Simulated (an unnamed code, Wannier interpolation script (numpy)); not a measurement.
**2H CrFI monolayer: anomalous Hall and Nernst conductivities from Wannier functions**

How large a transverse current does the Berry curvature of 2H CrFI monolayer drive, and how does it follow the filling?

Method: PBE with U = 1.75 eV on Cr, plane waves, spinors with spin–orbit coupling; Wannier interpolation on the unnamed code's states.

Most raw output is cut from this account.

## Step 1: The structure

The cell holds 3 atoms: 1 Cr, 1 F and 1 I. Cell: a = 3.019 Å, b = 3.019 Å, c = 15.990 Å, α = 90.0°, β = 90.0°, γ = 120.0°. own sheet built from covalent radii, 13 A of vacuum; start for a relaxation. Vacuum lies along c.

 

## Step 2: Coarse relaxation

The built sheet is only a guess, so atoms and in-plane cell are relaxed first, cheaply: no spin–orbit coupling and a coarse mesh. The height of the cell is held.

input.yaml

```yaml
crystal:
  lattice:
    - [3.01938, 0.0, 0.0]
    - [-1.50969, 2.61486, 0.0]
    - [0.0, 0.0, 15.99]
  atoms:
    - { symbol: Cr, position: [0.0, 0.0, 0.52499993], spin: 3.0 }
    - { symbol: F, position: [0.33333333, 0.66666667, 0.58093659] }
    - { symbol: I, position: [0.33333333, 0.66666667, 0.39406348] }
magnetization:
  spin_polarized: true
kpoints:
  mp_grid: { grid: [7, 7, 1] }
scf:
  occupations: { method: fermi_dirac, width: 0.05 }
  max_iter: 100
hamiltonian:
  xc: pbe
  hubbard: { sites: [{ species: Cr, l: d, u_eff: 1.75 }] }
relax:
  adjacent_minimum: "off"
  f_tol: 0.05
  max_steps: 40
  cell: { fix: [c, alpha, beta] }
```

Run with:

```bash
dft run input.yaml --threads 4 --pin off --max-ram 10240MiB --backend cpu --events-out ev --progress --plain --runs-dir out
```

Elapsed: 35 s, on 4 threads of Arm Neoverse V1, shared host; peak memory 0.55 GiB.

Relaxation path:

```
step  energy less that of the first step (eV)  largest force component (eV/Å)  pressure (GPa)  volume (Å³)
   1                                   0.0000                          3.1683           15.74       126.25
   2                                  -1.3376                          1.3508            7.10       139.07
   3                                  -1.8571                          0.6572            2.68       152.41
   4                                  -1.9789                          0.4062            0.19       161.94
   5                                  -1.9917                          0.3912           -0.24       163.46
   6                                  -2.0029                          0.3645           -1.39       169.11
   7                                  -2.0239                          0.2028           -0.58       165.16
   8                                  -2.0315                          0.0332           -0.17       164.48
   9                                  -2.0313                          0.0318           -0.24       165.23
 10*                                  -2.2378                          0.0198            1.46       165.23
  11                                  -2.3044                          0.0661            0.71       172.68
  12                                  -2.3185                          0.0675            0.05       178.93
  13                                  -2.3182                          0.0234            0.02       179.70
 14*                                  -2.3317                          0.0236            0.06       179.70
  15                                  -2.3317                          0.0014            0.01       180.03
 16*                                  -2.3318                          0.0014            0.01       180.03
```

Relaxation steps marked * repeat the geometry before them on a plane-wave basis chosen anew for their cell, so energy and pressure can jump there.

Forces are held to the 6 operations that the run works with; a distortion that breaks them can't arise in this run.

```
cell as run  before  after   change
      a (Å)   3.019  3.606  +19.4 %
      b (Å)   3.019  3.606  +19.4 %
```

The atoms that moved most (Å, along periodic axes as changes of fractional coordinates times the final cell, across vacuum about the mean position):

```
atom     dx     dy      dz  length
 Cr1  0.000  0.000  -0.061   0.061
  I3  0.000  0.000   0.034   0.034
  F2  0.000  0.000   0.027   0.027
```

Final coordinates:

```xyz
3
Lattice="3.6057 0.0000 0.0000 -1.8028 3.1226 0.0000 0.0000 0.0000 15.9900" Properties=species:S:1:pos:R:3
Cr    0.0000    0.0000    8.3340
F     0.0000    2.0817    9.3162
I     0.0000    2.0817    6.3348
```

## Step 3: Relaxation

A finer mesh and a tighter force limit carry the relaxation on; a new start also renews the basis for the changed cell.

input.yaml, the sections that differ from step 2:

```yaml
crystal:
  lattice:
    - [3.6056720188, 0.0, 0.0]
    - [-1.8028360094, 3.122603566, 0.0]
    - [0.0, 0.0, 15.99]
  atoms:
    - { symbol: Cr, position: [0.0, 0.0, 0.5211977627], spin: 3.0 }
    - { symbol: F, position: [0.3333333333, 0.6666666667, 0.5826285653] }
    - { symbol: I, position: [0.3333333333, 0.6666666667, 0.3961736719] }
kpoints:
  mp_grid: { grid: [8, 8, 1] }
relax:
  adjacent_minimum: "off"
  f_tol: 0.01
  max_steps: 60
  cell: { fix: [c, alpha, beta] }
# magnetization, scf, hamiltonian: as in step 2
```

It took 6 s on 4 threads; peak memory 0.55 GiB; 22 s of CPU time.

Little changed from the start: no atom moved by 0.005 Å and no cell edge by 0.1 %.

The relaxations use PAW potentials, the runs below norm-conserving ones.

## Step 4: Self-consistent run

Without spin–orbit coupling the anomalous Hall conductivity of a collinear magnet vanishes, so the run uses two-component states. It also sets the energy scale for the windows of the Wannier step. With the coupling on, the direction of the moments lowers the symmetry and decides which components may be finite. A path through the zone is solved too, as a test for the model.

Starting order: parallel moments, majority spin along (0.00, 0.00, 1.00).

input.yaml

```yaml
crystal:
  lattice:
    - [3.6056720188, 0.0, 0.0]
    - [-1.8028360094, 3.122603566, 0.0]
    - [0.0, 0.0, 15.99]
  atoms:
    - { symbol: Cr, position: [0.0, 0.0, 0.5211977627], spin: 3.0, spin_axis: [0.0, 0.0, 1.0] }
    - { symbol: F, position: [0.3333333333, 0.6666666667, 0.5826285653] }
    - { symbol: I, position: [0.3333333333, 0.6666666667, 0.3961736719] }
kpoints:
  mp_grid: { grid: [7, 7, 1] }
  band_path:
    path:
      - [0.0, 0.0, 0.0]
      - [0.5, 0.0, 0.0]
      - [0.3333333333, 0.3333333333, 0.0]
      - [0.0, 0.0, 0.0]
    npoints: 15
scf:
  occupations: { method: fermi_dirac, width: 0.05 }
  n_extra_bands: 10
  max_iter: 120
hamiltonian:
  xc: pbe
  pseudopotentials: { kind: nc_fr }
  hubbard: { sites: [{ species: Cr, l: d, u_eff: 1.75 }] }
magnetization:
  noncollinear: true
  spin_orbit: true
basis:
  ecutwfc: 1020.0
output:
  write_bands: true
  eigenvalues: true
checkpoint:
  write: ck
```

Run time: 94 s. Hardware: 4 threads; peak memory 2.9 GiB; 6.1 min of CPU time.

This step gave:

* Fermi energy: -0.9050 eV
* magnetization: 4.024 μB

Spin moment about the atom, smooth weight 0.5 Å wide by atom:

```
atom  x (μB)  y (μB)  z (μB)  size
 Cr1    0.00    0.00    3.56  3.56
  F2    0.00    0.00    0.20  0.20
  I3    0.00    0.00   -0.14  0.14
```

The run ends ferromagnetic, in the typed pattern.

The cutoff lies under the one recommended for these potentials, to save time; total energies need not be converged at it.

## Step 5: Topological invariants

The run restarts from the converged density, follows the filled states over planes of the zone, and reads parities where the symmetry of the state allows it.

input.yaml, the sections that differ from step 4:

```yaml
kpoints:
  mp_grid: { grid: [7, 7, 1] }
checkpoint:
  read: ck
output:
  topological_invariants: true
# crystal, scf, hamiltonian, magnetization, basis: as in step 4
```

Wall time 94 s (4 threads); peak memory 2.9 GiB.

Planes of the zone:

```
normal   place                         result
    b3  centre  bands touch or are unresolved
```

The lowest 28 bands and the next ones touch, or come too close for this mesh to tell, so no index of the whole zone is read.

## Step 6: Wannier functions

Hall sums need up to millions of k-points, far too many to solve directly. Wannier functions carry the Hamiltonian from a coarse mesh to any point. States in the frozen window are kept exactly on the mesh, and the wide outer window gives the s and p orbitals states to project on.

Trial orbitals: Cr 4s, Cr 3d, F 2s, F 2p, I 5s and I 5p (28 spinor functions). The windows are counted from the Fermi energy of the run before: outer to 10.6 eV above it, frozen to 3.0 eV.

input.yaml, the sections that differ from step 5:

```yaml
checkpoint:
  read: ck
  post_process_only: true
output:
  wannier:
    kmesh: [5, 5, 1]
    projections:
      - { species: Cr, l: s, shell: 4 }
      - { species: Cr, l: d, shell: 3 }
      - { species: F, l: s, shell: 2 }
      - { species: F, l: p, shell: 2 }
      - { species: I, l: s, shell: 5 }
      - { species: I, l: p, shell: 5 }
    seedname: w
    disentanglement:
      window: [-23.87, 9.67]
      frozen_window: [-23.87, 2.09]
      conv_tol: 1.0e-07
      mix: 1.0
    minimise: true
    conv_tol: 1.0e-05
    max_iter: 1500
    write_tb: true
    ahc: { kmesh: [15, 15, 1], sigma_tolerance_s_per_cm: 10.0 }
# crystal, kpoints, scf, hamiltonian, magnetization, basis: as in step 5
```

It took 76 s on 4 threads; peak memory 2.1 GiB; 4.9 min of CPU time.

Read from the output:

```
gauge-invariant spread                         : 26.29 Å²
total spread                                   : 30.64 Å²
line searches of the spread                    : 76
subspace iterations                            : 457
mean miss of frozen states between mesh points : 0.004049 eV
```

w.ahc.toml

```text
mesh = [15, 15, 1]
sigma_tolerance_s_per_cm = 10.0
# the errors of sigma are of its sum over the zone: they say nothing of the Wannier model that is summed
dis_n_iter = 457
dis_converged = true
minimise_n_iter = 76
minimise_converged = true
minimise_end = "settled"
b_vectors_match_mmn = true
fermi_source = "both-meshes"

[[fermi]]
fermi_ev = -0.9068
sigma_source = "wannier-interpolation"
sigma_s_per_cm = [-0.1900, 0.1599, 284.4831]

[fermi.scan]
fermi_ev = -0.9068
bz_sum = "stratified"
sigma_s_per_cm = [-0.1900, 0.1599, 284.4831]
sigma_error_s_per_cm = [0.3342, 0.2492, 2.8449]
stratified_sigma_s_per_cm = [-0.1900, 0.1599, 284.4831]
stratified_standard_error_s_per_cm = [0.3342, 0.2492, 2.8449]
near_crossing_error_s_per_cm = 3.1398
filled_states_min_max = [19, 21]
cells_refined = 1

[fermi.scan.terms_ang2]
omega_bar = [0.0025, 0.0016, -0.1102]
d_a = [-0.0011, -0.0028, 0.1032]
d_d = [0.0000, 0.0000, -2.0970]
```

The run warns that some states missed the solver's threshold; the test on the path below shows whether that reached the model.

[end of part 1 of 2]

[Logs and program files are shortened in this print: banners, set-up blocks, solver, clock and traceback lines can be left out without a mark of their own.]

[Logs are printed without paths, hosts, clocks, repeated set-up lines and the standing remarks that a program may print on its own settings, such as how far it seeks lower states.]

[Hosts, paths, dates, database ids (printed as entryN), source tags and the programs' standing remarks are cut or masked in the printed files.]

[Where a cell is said to come from a database of computed structures, the database is the Materials Project.]

[Lattice constants of own cells that a recipe calls measured were typed without a cited source.]
